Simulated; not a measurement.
# Rb3Sb (model cell, started as anti-ReO3 type): a soft mode frozen in

Which phase does Rb3Sb (model cell, started as anti-ReO3 type) fall into along its unstable mode, and how much energy does it gain?

Method: DFT PBEsol, scalar-relativistic, plane waves, PAW; PAW set soft_1.

Most raw output is cut from this account.

The structure was built from a prototype and need not be the compound's stable phase.

## (1) The starting structure

The structure is cubic, space group Pm-3m (No. 221). Conventional cell: a = 7.110 Å, b = 7.110 Å, c = 7.110 Å, α = 90.00°, β = 90.00°, γ = 90.00°. Nearest to Sb lie 6 Rb at 3.55 Å. Rb has 2 Sb at 3.55 Å nearest. Farther neighbours are not listed.

## (2) The dispersion

The cell comes from relaxations at this level that are not shown. Stability and thermal properties need the whole zone. Linear response on a 2×2×2 q mesh gives force constants as far as a supercell of that size would.

input.yaml

```yaml
crystal:
  lattice:
    - [7.1098510963, 0.0, 0.0]
    - [0.0, 7.1098510963, 0.0]
    - [0.0, 0.0, 7.1098510963]
  atoms:
    - { symbol: Sb, position: [0.0, 0.0, 0.0] }
    - { symbol: Rb, position: [0.5, 0.0, 0.0] }
    - { symbol: Rb, position: [0.0, 0.5, 0.0] }
    - { symbol: Rb, position: [0.0, 0.0, 0.5] }
kpoints:
  mp_grid: { grid: [6, 6, 6] }
hamiltonian:
  xc: pbesol
  pseudopotentials: { kind: paw, paw: { folder: soft_1 }, xc_functional: pbe }
scf:
  occupations: { method: methfessel_paxton, width: 0.2 }
output:
  eigenvalues: true
phonons:
  method: dfpt
  qmesh: [2, 2, 2]
  temperatures: { t_max: 1000, t_step: 50 }
  qpath:
    path:
      - [[0.0, 0.0, 0.0], [0.0, 0.5, 0.0], [0.5, 0.5, 0.0], [0.0, 0.0, 0.0], [0.5, 0.5, 0.5], [0.0, 0.5, 0.0]]
      - [[0.5, 0.5, 0.5], [0.5, 0.5, 0.0]]
    npoints: 10
```

Launch:

```bash
$ dft run input.yaml --threads 4 --pin off --max-ram 10240MiB --backend cpu --events-out ev --progress --plain --runs-dir out
```

It took 5.2 min on 4 threads of Arm Neoverse V1, shared host; peak memory 1.9 GiB; 20 min of CPU time.

Numbers from this step:

| Item | Value |
| --- | --- |
| volume per atom | 89.85 Å³ |
| gap on the k-mesh | 0 eV |
| sum-rule residual before enforcement | 4.60e-5 eV/Å² |
| lowest frequency on the path | -12.04 cm⁻¹ |
| point group | m-3m |
| highest frequency on the path or at a solved wavevector | 104.2 cm⁻¹ |
| highest optical mode at the zone centre (no LO-TO term) | 104.1 cm⁻¹ |
| lowest optical zone-centre mode | 22.35 cm⁻¹ |
| lowest mode on the q mesh (acoustic modes at Γ apart) | -12.04 cm⁻¹ |

Frequencies (cm⁻¹) solved at each irreducible wavevector; negative means imaginary. Frequencies by wavevector, by row:

```tsv
q in reciprocal lattice units	star	mode 1	mode 2	mode 3	mode 4	mode 10	mode 11	mode 12
0 0 0	1	0	0	0	22.4	104.1	104.1	104.1
0 0 -0.5	3	11	11	26	26.5	85.5	104.1	104.1
0 -0.5 -0.5	3	-11.6	23.3	26	26	81.5	89.2	104.2
-0.5 -0.5 -0.5	1	-12	-12	-12	43.8	81.4	81.4	93.3
```

Interpolated from a 2×2×2 q mesh. Phonon branches along the path, in cm⁻¹:

```tsv
point	branch 1	branch 2	branch 3	branch 4	branch 9	branch 10	branch 11	branch 12
Γ	0	0	0	22	39	104	104	104
halfway	8	8	24	24	53	99	104	104
X	11	11	26	26	76	86	104	104
halfway	10	16	25	26	75	85	99	104
M	-12	23	26	26	75	82	89	104
halfway	12	14	24	25	53	98	100	104
Γ	0	0	0	22	39	104	104	104
halfway	13	15	15	34	53	98	98	101
R	-12	-12	-12	44	74	81	81	93
halfway	8	11	14	35	75	85	98	100
X	11	11	26	26	76	86	104	104
jump to R	-12	-12	-12	44	74	81	81	93
halfway	-12	9	9	39	75	82	89	100
M	-12	23	26	26	75	82	89	104
```

Symmetry leaves 4 wavevectors to solve. The lowest mode among them, the acoustic zeros apart, lies at q = (-0.5, -0.5, -0.5) and is imaginary, 12.0i cm⁻¹, so the energy falls along it.

## (3) The mode frozen in, largest atomic shift 0 Å

The mode followed lies at q = (-0.5, -0.5, -0.5) with frequency 12.0i cm⁻¹ and is 3-fold degenerate, the softest among the wavevectors solved. At small amplitude the distorted cell has space group no. 140 by a symmetry search on the positions. The undistorted cell that holds it gives the zero of energy on the same k mesh.

System of this step: Rb3Sb (model cell, started as anti-ReO3 type). Symmetry: Pm-3m, No. 221, cubic system. The conventional cell has a = 7.110 Å, b = 7.110 Å, c = 7.110 Å, α = 90.00°, β = 90.00°, γ = 90.00°. Nearest to Sb lie 6 Rb at 3.55 Å. Rb has 2 Sb at 3.55 Å nearest. Farther neighbours are not listed.

input.yaml, the sections that differ from step 2:

```yaml
crystal:
  lattice:
    - [7.1098510963, 7.1098510963, 0.0]
    - [7.1098510963, 0.0, 7.1098510963]
    - [7.1098510963, 0.0, -7.1098510963]
  atoms:
    - { symbol: Sb, position: [0.0, 0.0, 0.0] }
    - { symbol: Sb, position: [0.0, 0.5, 0.5] }
    - { symbol: Rb, position: [0.0, 0.25, 0.25] }
    - { symbol: Rb, position: [0.0, 0.75, 0.75] }
    - { symbol: Rb, position: [0.5, 0.75, 0.75] }
    - { symbol: Rb, position: [0.5, 0.25, 0.25] }
    - { symbol: Rb, position: [0.0, 0.25, 0.75] }
    - { symbol: Rb, position: [0.0, 0.75, 0.25] }
output:
  forces: true
  stress: true
  eigenvalues: true
# kpoints, hamiltonian, scf: as in step 2
# phonons: removed
```

The job ended after 13 s (4 threads; peak memory 1.4 GiB; 51 s of CPU time).

Numbers from this step:

* pressure: -0.007459 GPa
* energy from the undistorted cell: 0 meV/atom

The run ends at a pressure of -0.01 GPa.

## (4) The mode frozen in, largest atomic shift 0.45 Å

The atoms are moved along the unstable eigenvector, the largest shift by 0.45 Å, with the cell fixed.

input.yaml, the sections that differ from step 3:

```yaml
crystal:
  lattice:
    - [7.1098510963, 7.1098510963, 0.0]
    - [7.1098510963, 0.0, 7.1098510963]
    - [7.1098510963, 0.0, -7.1098510963]
  atoms:
    - { symbol: Sb, position: [0.0, 0.0, 0.0] }
    - { symbol: Sb, position: [0.0, 0.5, 0.5] }
    - { symbol: Rb, position: [0.0, 0.25, 0.25] }
    - { symbol: Rb, position: [0.0, 0.75, 0.75] }
    - { symbol: Rb, position: [0.5, 0.7183537676, 0.7816462324] }
    - { symbol: Rb, position: [0.5, 0.2816462324, 0.2183537676] }
    - { symbol: Rb, position: [0.0632924648, 0.2183537676, 0.7183537676] }
    - { symbol: Rb, position: [-0.0632924648, 0.7816462324, 0.2816462324] }
# kpoints, hamiltonian, scf, output: as in step 3
```

Elapsed: 22 s, on 4 threads; peak memory 1.7 GiB; 86 s of CPU time.

This step gave:

```yaml
pressure: -0.1088 GPa
energy_from_the_undistorted_cell: -1.319 meV/atom
```

The energy, extrapolated to zero smearing, is -1.32 meV/atom against the undistorted cell.

The run ends at a pressure of -0.11 GPa, with forces up to 0.0036 eV/Å.

## (5) Energy along the mode, all amplitudes (two of the runs are shown above)

An imaginary frequency means negative curvature, so the energy should fall and then rise again as anharmonic terms take over.

This step gave:

```
depth at the lowest point sampled  : 1.319 meV/atom
largest atomic shift at that point : 0.45 Å
```

The energy from the parent by largest atomic shift:

```tsv
largest atomic shift (Å)	energy from the parent (meV/atom)
0.000	0
0.040	-0.018
0.080	-0.07
0.140	-0.209
0.220	-0.484
0.320	-0.897
0.450	-1.32
0.600	-1.11
```

Displacement at unit largest shift by atom:

```tsv
atom	x (Å)	y (Å)	z (Å)	size
Sb1	0.00	0.00	0.00	0.00
Sb2	0.00	0.00	0.00	0.00
Rb3	0.00	0.00	0.00	0.00
Rb4	0.00	0.00	0.00	0.00
Rb5	0.00	0.00	-1.00	1.00
Rb6	0.00	0.00	1.00	1.00
Rb7	0.00	1.00	0.00	1.00
Rb8	0.00	-1.00	0.00	1.00
```

The lowest of the steps tried is at 0.45 Å, 1.32 meV/atom below the parent; the bottom of the well need not coincide with a step.

## (6) Relaxation from the frozen mode

Starting from the lowest point found, all atoms and the cell are let go, so that strain and other modes of the same symmetry can join in.

Changes to input.yaml since step 4:

```diff
@@ -25 +25,6 @@
   eigenvalues: true
+relax:
+  adjacent_minimum: "off"
+  f_tol: 0.002
+  max_steps: 120
+  cell: { stress_tol: 0.03 }
```

Run time: 2.7 min. Hardware: 4 threads; peak memory 1.7 GiB; 11 min of CPU time.

The steps of the relaxation:

```tsv
step	energy less that of the first step (eV)	largest force component (eV/Å)	pressure (GPa)	volume (Å³)
1	0.0000	0.0036	-0.11	718.81
2	-0.0037	0.0067	-0.08	714.32
3	-0.0200	0.0184	0.02	689.15
4	-0.0287	0.0024	0.00	675.62
5	-0.0290	0.0055	-0.01	670.04
6	-0.0292	0.0009	0.00	670.48
7	-0.0292	0.0001	0.00	671.52
8*	-0.0288	0.0001	0.00	671.52
```

Relaxation steps marked * repeat the geometry before them on a plane-wave basis chosen anew for their cell, so energy and pressure can jump there.

The run keeps the 16 symmetry operations that it works with, so distortions that break them were not tested.

```tsv
conventional cell, symmetrised	before	after	change
a (Å)	10.055	9.725	-3.3 %
b (Å)	10.055	9.725	-3.3 %
c (Å)	14.220	14.202	-0.1 %
volume (Å³/atom)	89.85	83.94	-6.6 %
```

The atoms that moved most (Å, as changes of fractional coordinates times the final cell):

```tsv
atom	dx	dy	dz	length
Rb6	0.000	0.000	0.432	0.432
Rb5	0.000	0.000	-0.432	0.432
Rb8	0.000	-0.432	0.000	0.432
Rb7	0.000	0.432	0.000	0.432
```

Numbers from this step:

```
pressure        : 1.28e-4 GPa
volume per atom : 83.94 Å³
```

The distorted start has space group I4/mcm; the relaxation ends in I4/mcm.

## (7) The new phase in its own primitive cell

The relaxed structure is symmetrised, reduced to its primitive cell and relaxed tightly, as its phonons need.

input.yaml, the sections that differ from step 6:

```yaml
crystal:
  lattice:
    - [-4.8622787853, 4.8622787853, 7.1009671087]
    - [4.8622787853, -4.8622787853, 7.1009671087]
    - [4.8622787853, 4.8622787853, -7.1009671087]
  atoms:
    - { symbol: Sb, position: [0.0, 0.0, 0.0] }
    - { symbol: Sb, position: [0.5, 0.5, 0.0] }
    - { symbol: Rb, position: [0.25, 0.25, 0.0] }
    - { symbol: Rb, position: [0.75, 0.75, 0.0] }
    - { symbol: Rb, position: [0.8130372922, 0.6869627078, 0.5] }
    - { symbol: Rb, position: [0.1869627078, 0.3130372922, 0.5] }
    - { symbol: Rb, position: [0.6869627078, 0.1869627078, 0.8739254157] }
    - { symbol: Rb, position: [0.3130372922, 0.8130372922, 0.1260745843] }
relax:
  adjacent_minimum: "off"
  f_tol: 0.001
  max_steps: 60
  cell: { stress_tol: 0.01 }
# kpoints, hamiltonian, scf, output: as in step 6
```

Elapsed: 45 s, on 4 threads; peak memory 1.6 GiB.

Little changed from the start: no atom moved by 0.005 Å and no cell edge by 0.1 %.

The largest force component left is 0.051 meV/Å and the pressure is 0.000 GPa, within the tolerances set. The cell now holds 83.94 Å³/atom.

## (8) Modes of the new phase

A relaxed structure may still be a saddle point, so its zone-centre modes are computed. No field response is asked, since the mesh shows no gap.

Changes to input.yaml since step 7:

```diff
@@ -22,9 +22,4 @@
 output:
-  forces: true
-  stress: true
   eigenvalues: true
-relax:
-  adjacent_minimum: "off"
-  f_tol: 0.001
-  max_steps: 60
-  cell: { stress_tol: 0.01 }
+phonons:
+  method: dfpt
```

It took 33 min on 4 threads; peak memory 8.4 GiB.

This step gave:

| Property | Result |
| --- | --- |
| sum-rule residual before enforcement | 4.57e-4 eV/Å² |
| point group | 4/mmm |
| highest optical mode at the zone centre (no LO-TO term) | 105.0 cm⁻¹ |
| lowest optical zone-centre mode | -12.34 cm⁻¹ |

Patterns of degenerate modes are one choice out of their space. Modes at Γ, with each element's share of the kinetic energy (negative means imaginary):

```tsv
mode	frequency (cm⁻¹)	symmetry	Sb %	Rb %
1	-12.3	Eg	0	100
2	-12.3	Eg	0	100
3	0.0	acoustic	32	68
4	0.0	acoustic	32	68
5	0.0	acoustic	32	68
6	24.4	Eu	3	97
7	24.4	Eu	3	97
8	24.9	B1u	0	100
9	31.4	A1g	0	100
10	39.0	Eu	35	65
11	39.0	Eu	35	65
12	40.4	A2u	31	69
13	42.7	Eg	0	100
14	42.7	Eg	0	100
15	51.3	B2g	0	100
16	74.2	A1u	100	0
17	77.2	Eu	92	8
18	77.2	Eu	92	8
19	79.8	B1g	0	100
20	80.6	A2g	0	100
21	91.0	A2g	0	100
22	103.3	Eu	38	62
23	103.3	Eu	38	62
24	105.0	A2u	37	63
```

Displacements in mode 1 (-12.3 cm⁻¹), the largest set to 1:
```
Sb1  0.00  0.00  0.00
Sb2  0.00  0.00  0.00
Rb3 -0.37  1.00  0.00
Rb4  0.37 -1.00  0.00
Rb5  0.00  0.00  0.46
Rb6  0.00  0.00 -0.46
Rb7  0.00  0.00  1.00
Rb8  0.00  0.00 -1.00
```

Displacements in mode 24 (105.0 cm⁻¹), the largest set to 1:
```
Sb1  0.00  0.00 -0.64
Sb2  0.00  0.00 -0.64
Rb3  0.00  0.00  1.00
Rb4  0.00  0.00  1.00
Rb5  0.00  0.00 -0.05
Rb6  0.00  0.00 -0.05
Rb7  0.00  0.00 -0.05
Rb8  0.00  0.00 -0.05
```

Before it was imposed, the acoustic sum rule was missed by 4.6e-4 eV/Å². Small misses are needed for a sound result but don't prove that mesh and cutoff are converged. The lowest optical mode is imaginary, 12.3i cm⁻¹, so the energy falls along it.

## (9) Outcome

```yaml
unstable_mode_of_the_parent: q = (-0.5, -0.5, -0.5), 12i cm⁻¹
depth_at_the_lowest_point_sampled: 1.32 meV/atom
largest_atomic_shift_at_that_point: 0.45 Å
space_group_reached_within_0p01_a: I4/mcm
energy_gained_over_the_parent_first_relaxation_on_the_mesh_of_the_frozen_mode: 4.87 meV/atom
volume_per_atom_phase_reached: 83.9 Å³
lowest_optical_zone_centre_mode_phase_reached: -12.3 cm⁻¹
highest_optical_mode_at_the_zone_centre_no_lo_to_term_phase_reached: 105 cm⁻¹
```

What this shows: Along this mode the structure falls into I4/mcm, 4.87 meV/atom below the parent. At the parent's cell the well is 1.319 meV/atom deep on the steps tried, with its lowest point at a shift of 0.45 Å. Relaxing atoms and cell changes the gain by +3.55 meV/atom against the lowest step (energies at zero smearing). Most of the total comes from this relaxation. The new phase still has an imaginary mode at the zone centre of its cell, so it is a saddle point on the way to a lower structure. Of the 4 patterns followed to their end from this parent, this one ends 25.1 meV/atom above the lowest, R-3c. Another end point lies within 1 meV/atom; how such a difference moves with mesh and cutoff was not tested. Each path keeps the symmetry of its pattern, so a lower phase may lie along a pattern not tried. With no gap, or one that is small against the smearing, the frequencies hang on the k mesh and the smearing, most of all near Kohn anomalies. Spin-orbit coupling is left out, which can matter for the heavy elements here. The PAW files were made for PBE and serve the other functionals too. A phonon run warned that its eigensolver left some bands unconverged in a pass. The starting cell was built on a prototype and not taken from a measurement, so the phase need not exist.

[Logs are printed without paths, hosts, clocks, repeated set-up lines and the standing remarks that a program may print on its own settings, such as how far it seeks lower states.]

[Hosts, paths, dates, database ids (printed as entryN), source tags and the programs' standing remarks are cut or masked in the printed files.]
